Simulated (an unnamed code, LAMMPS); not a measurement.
# A frame of liquid 54SiO2-18Na2O-14BaO-14ZnO (mol %) from 2500 K (76 atoms): where an added charge goes, part 3 of 6

Does an extra electron or hole in a frame of liquid 54SiO2-18Na2O-14BaO-14ZnO (mol %) from 2500 K (76 atoms) stay spread out, or do the atoms trap it?

unnamed code; Kohn-Sham DFT, PBE, PAW (set soft_2), plane waves.

The cell: 15 Si, 10 Na, 4 Ba, 4 Zn and 43 O. The network of bonds at the start is that of the classical potential that made the cell. Only the Γ point is sampled, in a cell whose shortest periodic width is 11 Å. The levels lack spin–orbit coupling. The liquid is relaxed first.

So far. Step 2 (Single point at the start): The r.m.s. force at the start is 3.1 eV/Å. Step 3 (Relaxation): The relaxation converged after 36 steps, 32.5 eV below its start, with a largest force component of 0.050 eV/Å.

### 4. Single point at the relaxed geometry

The electronic structure is read at the final geometry, in a run of its own.

Contents of input.yaml:

```yaml
crystal:
  lattice:
    - [11.0529, 0.0, 0.0]
    - [0.0, 11.0529, 0.0]
    - [0.0, 0.0, 11.0529]
  atoms:
    - { symbol: Si, position: [0.70801, 0.54307, 0.37438] }
    - { symbol: Si, position: [0.01227, 0.8361, 0.90488] }
    - { symbol: Si, position: [0.53265, 0.88464, 0.01408] }
    - { symbol: Si, position: [0.20806, 0.79299, 0.28372] }
    - { symbol: Si, position: [0.7042, 0.28051, 0.92987] }
    - { symbol: Si, position: [0.06625, 0.4205, 0.11013] }
    [... 64 atom lines left out ...]
    - { symbol: O, position: [0.9232, 0.52789, 0.81415] }
    - { symbol: O, position: [0.61778, 0.07245, 0.42268] }
    - { symbol: O, position: [0.82837, 0.79712, 0.17393] }
    - { symbol: O, position: [0.9272, 0.00727, 0.24632] }
    - { symbol: O, position: [0.58899, 0.56369, 0.45853] }
    - { symbol: O, position: [0.24001, 0.55018, 0.64453] }
kpoints:
  mp_grid: { grid: [1, 1, 1] }
hamiltonian:
  xc: pbe
scf:
  occupations: { method: fermi_dirac, width: 0.215 }
output:
  forces: true
  stress: true
  populations: true
  dos:
    method: { smearing: { sigma: 0.08 } }
    de: 0.1
    projected: { site_lists: { Ba: [Ba], Na: [Na], O: [O], Si: [Si], Zn: [Zn] } }
  eigenvalues: true
  write_density: true
  write_potential: true
  volumetric_format: npy
  elf: true
```

Launch:

```bash
dft run input.yaml --threads 4 --pin off --max-ram 12288MiB --backend cpu --events-out ev --progress --plain --runs-dir out
```

Numbers of over 12 decimals in the logs are rounded to 6 here.

The log of the run:

```text
[...]
Crystal: 76 atoms, lattice volume = 1350.295 Å³
Basis set: ecut = 420 eV, 26529 PW (Γ), exchange–correlation on 150×150×150 points (8 copies of the dense FFT grid, shifted against one another)
Bands: 341, of which v1, the nominal top of the filled ones, is band 248 counted from 1 (247 counted from 0)
Symmetry: 1 space group operations
[...]
k-points: 1
[...]
SCF iter   1: F=—  HF=-85950.079096 eV  |F-HF|=—  |Δ(HF+E_count)|=         —  Δρ=2.03e-3  dr2=8.14e-2  ethr=1.77e-3  ⟨swp⟩=10.0  Hψ=1774  notcnv=0  defer=10
[...]
SCF iter  10: F=-85950.076400 eV  HF=-85950.076400 eV  |F-HF|=2.06e-8  |Δ(HF+E_count)|=   2.32e-8  Δρ=1.60e-6  dr2=3.46e-8  ethr=2.02e-11  ⟨swp⟩=21.0  Hψ=2816  notcnv=0
SCF 1 converged in 10 iterations: F = -85950.076400 eV  dr2 = 3.46e-8
[...]
WARN: The input density's exchange-correlation potential varies sharply where the density is thin. Do not read a vacuum level from v_tot or v_xc, or from such a field of the output density. On a cell that repeats whose density bears no net charge and no dipole along the vacuum's axis use v_es (v_loc + v_h of the components); [...]
SCF converged after 10 iterations
Free energy (F): -85950.076400 eV
[...]
Internal energy: -85950.054785 eV  (E = F + TS)
E sigma→0 (E₀):  -85950.065593 eV
Entropy (-TS):   -0.021614 eV (-0.284 meV/atom)
Fermi energy:    4.052179 eV
[...]
--- Forces (eV/Å), atoms counted from 1 ---
  atom   1  Si     0.00731113    -0.02394869     0.00034496
  atom   2  Si     0.00273713    -0.00081232     0.01048828
  atom   3  Si    -0.01839244    -0.00301419    -0.01125363
  atom   4  Si     0.02575861    -0.02901430    -0.00501885
  atom   5  Si    -0.00242240     0.03071316    -0.00527554
  atom   6  Si     0.00199561    -0.00435230     0.00233185
  atom   7  Si     0.00074158     0.00602119     0.03214332
  atom   8  Si    -0.01601071     0.02153260     0.00197614
  atom   9  Si     0.01183569     0.01234463     0.01713848
  atom  10  Si    -0.02094666    -0.02580336     0.01778068
  atom  11  Si    -0.01078175    -0.02082290    -0.01362364
  atom  12  Si    -0.01379601    -0.01448365     0.00522182
  atom  13  Si     0.00889555    -0.00356358    -0.01236422
  atom  14  Si    -0.00579291    -0.00126651     0.01907808
[...]
atom  75  O     -0.02349609     0.00061186    -0.00141184
  atom  76  O      0.01381759    -0.00087175    -0.01492301
  max |Σ_I F_I| component: 5.54e-5 eV/Å
--- Stress (GPa, compression-positive) ---
       -2.191079       0.360386      -0.698545
        0.360387       0.044921      -1.061394
       -0.698545      -1.061394      -3.168084
  P = ⅓ Tr σ = -1.7714 GPa (-17.714 kbar)
--- Band table (eV) ---
[...]
--- Löwdin populations: 76 sites ---
  site symbol       q [e]
     0     Si      2.4996
     1     Si      2.3243
     2     Si      2.3926
[...]
75      O      7.0373
  spilling = 0.011146 (of n_electrons = 496.000000)
```

It took 27 s on 4 threads of Intel Xeon at 2.80GHz (Skylake/Cascade Lake), shared host; peak memory 1.7 GiB.

The program notes that the exchange-correlation potential is rough where the density is thin.

The run gave:

```
free energy                                      : -85950.0764 eV
free energy per atom                             : -1130.9221 eV/atom
SCF cycles                                       : 10
pressure                                         : -1.771 GPa
r.m.s. force component                           : 0.01144 eV/Å
longest force                                    : 0.05155 eV/Å
Fermi energy                                     : 4.052 eV
gap (highest filled to lowest empty level) : 2.799 eV
spilling of the projection                       : 0.01115
```

Löwdin charges by element (they lack the spilled electrons, 0.073 e an atom on average):

```
element  coordination  atoms  mean charge (e)  spread  least    most
     Ba           all      4             1.86  0.0124   1.85    1.88
     Na           all     10            0.796   0.014  0.765   0.814
      O           all     43           -0.930  0.0899  -1.06  -0.798
     Si           all     15             1.61  0.0648   1.50    1.71
     Zn           all      4             1.48  0.0147   1.46     1.5
```

Density of states as counts of states in windows of 1 eV (from the Fermi level), total and the larger projections:

```
from (eV)  to (eV)  total   O p  Si p  Zn d   O s  Ba p
      -18      -17   15.9   0.2   2.1   0.0  12.8   0.1
      -17      -14    0.0   0.0   0.0   0.0   0.0   0.0
      -14      -13    2.2   0.1   0.0   0.0   0.0   2.1
      -13      -12   14.8   0.5   0.1   0.0   0.2  14.0
      -12      -11    6.9   0.2   0.0   0.0   0.1   6.5
      -11      -10    8.0   5.2   0.5   0.0   0.4   0.0
      -10       -9    6.3   4.1   0.5   0.2   0.4   0.0
       -9       -8   12.0   7.8   1.4   1.2   0.4   0.0
       -8       -7   34.9  13.9   2.6  17.0   0.5   0.0
       -7       -6   26.4   9.5   1.1  14.0   0.6   0.0
       -6       -5   41.4  30.0   3.2   3.7   2.0   0.1
       -5       -4   45.2  38.3   2.4   1.2   1.2   0.2
       -4       -3   51.1  46.0   1.4   1.1   0.6   0.2
       -3       -2   56.9  52.8   0.9   1.0   0.2   0.3
       -2       -1   15.8  15.0   0.2   0.2   0.0   0.1
       -1        1    0.0   0.0   0.0   0.0   0.0   0.0
        1        2    2.4   0.2   0.0   0.0   0.4   0.0
        2        3    7.5   0.9   0.3   0.0   0.7   0.0
        3        4   18.4   1.3   1.1   0.0   0.9   0.0
        4        5   27.4   1.7   2.8   0.0   1.3   0.0
```

The curve was stored every 0.10 eV, coarse against its broadening of 0.08 eV, so these counts are rough.

Between -26 and -18 eV lie 130 more states.

The stored curve holds about 468 of the 496 electrons; the rest, give or take the few that broadening carries across the Fermi level, lie in deeper levels below its range.

The levels nearest the highest filled one (over half full), pooled over k-points and spins:

```
level less the highest filled one (eV)  occupation
                                -0.350           2
                                -0.304           2
                                -0.240           2
                                -0.143        2.00
                               -0.0183        2.00
                                     0        2.00
                                  2.80       0.006
                                  3.62           0
                                  4.23           0
                                  4.40           0
                                  4.43           0
                                  4.75           0
```

Electrostatic potential energy in the ac plane at fractional y = 0.550, with atoms of Si and Na and Zn and O within 0.2 Å of it. With pseudopotentials it is smooth inside the atoms' cores, unlike the true potential.

Values in eV, 13 rows by 16 columns, each cell a mean:
```
  4   6   6   6   4   5   7   7   4  -3   0   7   5 -15 -38 -13
  4  -5 -17   0   7   8   8   7   7   7   8   9   7   0 -19  -8
  5 -13 -33  -4   7   8   8   8   8   8   9   9   7   5 -26 -19
  7   5   3   1   3   9   9   9   8   8   8   7   6   5   5   7
  8   8   7 -28 -27   6   8   9   8   8   8   6   6   6   6   8
  8   8   9   2   1   7   8   8   9   9   8   7   7   8   8   8
  7   8   8   9   8   6   5   7   1 -24  -4   3   5   4   8   8
  5   6   8   8   6  -3 -23  -4   2 -19 -21 -32 -15 -10   6   6
 -1   5   7   8   6  -7 -30  -8   6   6 -16 -34 -14   5   6   0
  2   6   8   8   7   5   3   5   7   7   3   0   5   7   6   2
  6   6   7   7   4   4   7   8   8   6   6   6   8   8   7   7
  6   6   2  -7 -19 -15 -19 -21   1 -16 -12   4   7   7   5   3
  6   7   4  -4 -17 -13 -14 -15  -5 -33 -28   1   7   1 -10  -7
```
Columns run along a (11.1 Å; values clipped at the 3rd and 97th percentile), rows up along c (11.1 Å). Atoms in or near the plane, at fractional coordinates: Si at (0.71, 0.37), Na at (0.14, 0.82), Na at (0.40, 0.37), Zn at (0.61, 0.04), O at (0.43, 0.07), O at (0.59, 0.46), O at (0.24, 0.64).

ELF in the ac plane at fractional y = 0.550, with atoms of Si and Na and Zn and O within 0.2 Å of it. It is the smooth field of the valence electrons, not physical close to the nuclei.

Ten even steps from '_' (0.00) to '@' (0.85), each cell a mean:
```
..______..........::....--++++--..........::**%%%%##--..--++==
______________..----..____....____........::**####**::::--::::
::____--==--____----::____________________..--==--::--##@@%%++
++__--**++**==____..______________________________..**@@%%%%@@
##__--**==**==____________________________________::##@@##%%@@
**__..==++--....--::____________________..::--::....++%%@@@@@@
::________::**@@%%##--________________..--++++==::....==****++
______..++@@@@%%@@@@**..______________..--==++==--..____....__
______--##@@@@++**@@**::________________..::--::....__________
______::++%%@@@@%%%%++::__________....________________________
________::==****++--..________..==**##++::________......______
____________......____________==%%@@@@@@##--....==**##**==::__
______________________________++@@@@**%%@@++::++%%@@@@@@##==..
______________________==++==..--@@@@##%%@@++::**@@@@@@@@##==__
____________________==**==**==__++%%%%%%**::::==%%%%%%%%++..__
--..________________==**++**++__..------::......==++++==..__::
--..________________..==++==..______..::++**++--::....____..--
..__________________________________::++##%%##==..__________..
____..____________________....______--**%%%%%%++::____________
________..::::........::++****--____..--++****--..______....__
::....::++####**==::--**%%@@@@##::............______..==****++
**::..==%%@@@@@@##::==@@%%**%%@@--....__....________::**@@@@%%
**::__--%%@@@@@@**..==@@%%**%%%%::________....::::..::**@@@@@@
==..__..++##**++--..--**%%@@@@**....______..--****==::++@@@@%%
```
Columns run along a (11.1 Å), rows up along c (11.1 Å). Atoms in or near the plane, at fractional coordinates: Si at (0.71, 0.37), Na at (0.14, 0.82), Na at (0.40, 0.37), Zn at (0.61, 0.04), O at (0.43, 0.07), O at (0.59, 0.46), O at (0.24, 0.64).

The highest filled and lowest empty levels differ by 2.80 eV (at Γ alone); a semilocal functional tends to put such gaps too low. In a disordered cell it changes from sample to sample and from frame to frame. Mean Löwdin charges: Ba +1.86, Na +0.80, O -0.93, Si +1.61, Zn +1.48 e (they miss 1.1 % of the electrons, so they add up to more than the cell's charge).

### 5. An extra electron, atoms held

The electron count changes by one with the atoms held: a vertical process, on a uniform background, with spin and a narrow Fermi–Dirac smearing. Its energy against the neutral cell hangs on the program's zero of potential.

Contents of input.yaml:

```yaml
crystal:
  lattice:
    - [11.0529, 0.0, 0.0]
    - [0.0, 11.0529, 0.0]
    - [0.0, 0.0, 11.0529]
  atoms:
    [... the 76 atom lines of step 4 ...]
total_charge: -1
kpoints:
  mp_grid: { grid: [1, 1, 1] }
hamiltonian:
  xc: pbe
scf:
  occupations: { method: fermi_dirac, width: 0.01 }
  lower_state_search: "off"
output:
  forces: true
  stress: true
  populations: true
  dos:
    method: { smearing: { sigma: 0.15 } }
    de: 0.1
    projected: { site_lists: { Ba: [Ba], Na: [Na], O: [O], Si: [Si], Zn: [Zn] } }
  eigenvalues: true
  write_density: true
  write_potential: true
  volumetric_format: npy
magnetization:
  spin_polarized: true
  initial_magnetization: 1
```

The log of the run:

```text
[...]
Crystal: 76 atoms, lattice volume = 1350.295 Å³
Basis set: ecut = 420 eV, 26529 PW (Γ), exchange–correlation on 150×150×150 points (8 copies of the dense FFT grid, shifted against one another)
Bands: 325, of which v1, the nominal top of the filled ones, is band 249 counted from 1 (248 counted from 0)
Symmetry: 1 space group operations
[...]
k-points: 1
[...]
Starting moments: Σ|m| = 1 μB on 76 of 76 sites
[...]
SCF iter   1: F=—  HF=-85984.412139 eV  |F-HF|=—  |Δ(HF+E_count)|=         —  Δρ=3.74e-2 (↑3.64e-2 ↓3.74e-2)  dr2=1.09e2  dr2_m=2.10e-2  M=1.000 μB ∫|m|=1.012 μB  β_m=1.00  ethr=3.10e-3  ⟨swp⟩=8.0  Hψ=3210  notcnv=0  defer=124
[...]
spin=Collinear: Resta preconditioning applied to the charge; magnetization (m = ρ↑ − ρ↓) channel mixes plain (no charge-response kernel on spin).
SCF iter   2: F=—  HF=-85962.574555 eV  |F-HF|=—  |Δ(HF+E_count)|=         —  Δρ=2.25e-2 (↑2.24e-2 ↓2.25e-2)  dr2=5.04e1  dr2_m=4.58e-4  M=1.000 μB ∫|m|=1.037 μB  β_m=0.30  ethr=3.10e-3  ⟨swp⟩=3.0  Hψ=1237  notcnv=0  defer=142
[...]
SCF iter   8: F=—  HF=-85944.765826 eV  |F-HF|=—  |Δ(HF+E_count)|=   1.11e-2  Δρ=4.52e-4 (↑4.52e-4 ↓4.21e-4)  dr2=1.00e-2  dr2_m=5.52e-4  M=0.807 μB ∫|m|=0.833 μB  β_m=0.30  ethr=5.09e-6  ⟨swp⟩=2.5  Hψ=1257  notcnv=0  defer=144
[...]
spin-set hold released at iteration 8 (site moments contracting): the magnetisation degrees of freedom join the quasi-Newton model from the next iteration; the mixer history was flushed
SCF iter   9: F=—  HF=-85944.770722 eV  |F-HF|=—  |Δ(HF+E_count)|=   4.90e-3  Δρ=3.39e-4 (↑3.39e-4 ↓3.08e-4)  dr2=7.03e-3  dr2_m=3.01e-4  M=0.798 μB ∫|m|=0.824 μB  β_m=0.65  ethr=2.02e-6  ⟨swp⟩=2.5  Hψ=517  notcnv=0  defer=144
SCF iter  10: F=—  HF=-85944.781886 eV  |F-HF|=—  |Δ(HF+E_count)|=   1.12e-2  Δρ=1.17e-4 (↑1.17e-4 ↓1.02e-4)  dr2=1.19e-3  dr2_m=3.23e-5  M=0.717 μB ∫|m|=0.745 μB  β_m=0.70  ethr=1.41e-6  ⟨swp⟩=3.5  Hψ=1002  notcnv=0  defer=144
[...]
SCF iter  21: F=-85944.783097 eV  HF=-85944.783097 eV  |F-HF|=7.13e-9  |Δ(HF+E_count)|=   8.72e-8  Δρ=8.16e-7 (↑6.96e-7 ↓8.16e-7)  dr2=3.21e-8  dr2_m=1.22e-9  M=0.372 μB ∫|m|=0.385 μB  β_m=0.76  ethr=1.80e-11  ⟨swp⟩=7.0  Hψ=4225  notcnv=0
SCF iter  22: F=-85944.783097 eV  HF=-85944.783097 eV  |F-HF|=2.79e-9  |Δ(HF+E_count)|=   3.64e-8  Δρ=4.18e-7 (↑3.73e-7 ↓4.18e-7)  dr2=7.78e-9  dr2_m=3.74e-10  M=0.371 μB ∫|m|=0.384 μB  ethr=6.46e-12  ⟨swp⟩=6.5  Hψ=3942  notcnv=0
SCF 1 converged in 22 iterations: F = -85944.783097 eV  dr2 = 7.78e-9
[...]
SCF converged after 22 iterations
Magnetization: 0.3712 μB (248.6856 up, 248.3144 down)
Absolute magnetization: 0.3858 μB (∫|ρ↑−ρ↓|, with the PAW one-centre terms)
[...]
Per-site moments (μB) at R_I (Å): [(0.000193041, 0.671199), (0.000180077, 0.654973), (0.000484901, 0.670940), (0.00077724, 0.655037), (0.000348946, 0.664412), [...]
Free energy (F): -85944.783097 eV
[...]
Internal energy: -85944.770646 eV  (E = F + TS)
E sigma→0 (E₀):  -85944.776871 eV
Entropy (-TS):   -0.012451 eV (-0.164 meV/atom)
Fermi energy:    5.297118 eV
[...]
Σ components = -85944.783097   (vs F -85944.783097, Δ=0.00e0)
--- Forces (eV/Å), atoms counted from 1 ---
  atom   1  Si    -0.01747339    -0.00663774     0.00927624
  atom   2  Si     0.07603082     0.06828761    -0.07807227
  atom   3  Si    -0.07738280    -0.00114328    -0.08656585
  atom   4  Si     0.08373296    -0.14829727     0.25622188
[...]
atom  76  O      0.01797040    -0.27421865     0.05019687
  max |Σ_I F_I| component: 8.90e-5 eV/Å
--- Stress (GPa, compression-positive) ---
       -2.196049       0.377441      -0.627384
        0.377442       0.032385      -0.973002
       -0.627384      -0.973001      -2.946040
  P = ⅓ Tr σ = -1.7032 GPa (-17.032 kbar)
--- Band table (eV) ---
[...]
--- Löwdin populations: 76 sites ---
  site symbol       q [e]    m [muB]
     0     Si      2.5041     0.0004
     1     Si      2.3291     0.0013
     2     Si      2.4006     0.0024
[...]
75      O      7.0447     0.0050
  spilling = 0.011211 (of n_electrons = 497.000000)
```

Elapsed: 82 s, on 4 threads; peak memory 2.7 GiB.

An extra electron, atoms held: the energy stands 5.29 eV above that of the reference, with a moment of 0.37 μB. An odd electron should give 1 μB; this run ended with the carrier shared between both spins.

The levels nearest the highest filled one (over half full), pooled over k-points and spins:

```
level less the highest filled one (eV)  occupation
                                 -2.90           1
                                 -2.78           1
                                 -2.78           1
                                     0       0.686
                                0.0156       0.314
                                 0.900           0
                                 0.941           0
                                  1.42           0
```

Spin density in the ac plane at fractional y = 0.550, with atoms of Si and Na and Zn and O within 0.2 Å of it.

Ten even steps from '_' (-0.41 × 1e-3 e/Å³) to '@' (6.26 × 1e-3 e/Å³), each cell a mean:
```
______________________________....::......____________________
____________________________..............____________________
____________________________............______________________
________________________________....____________________....__
________________________________________________________....__
______________________________________________________________
______________________________________________________________
________________..____________________________________________
____________..@@@@::__________________________________________
____________..==--..__......__________________________________
______________________......__________________________________
__________________..........__________________________________
__......________............______....________________________
..........____........____________....________________________
__..................__________________________________________
____................__________________________________________
______................________________________________________
________..____................________________________________
________________..........____________________________________
________________........__________....________________________
________________........__________............________________
__________________....____--==....::..........________________
__________________....____====__..::____......________________
________________......____..____....____....__________________
```
Columns run along a (11.1 Å), rows up along c (11.1 Å). Atoms in or near the plane, at fractional coordinates: Si at (0.71, 0.37), Na at (0.14, 0.82), Na at (0.40, 0.37), Zn at (0.61, 0.04), O at (0.43, 0.07), O at (0.59, 0.46), O at (0.24, 0.64).

(Continued in part 4 of 6.)

[Logs are printed without paths, hosts, clocks, repeated set-up lines and the standing remarks that a program may print on its own settings, such as how far it seeks lower states.]

[Hosts, paths, dates, database ids (printed as entryN), source tags and the programs' standing remarks are cut or masked in the printed files.]
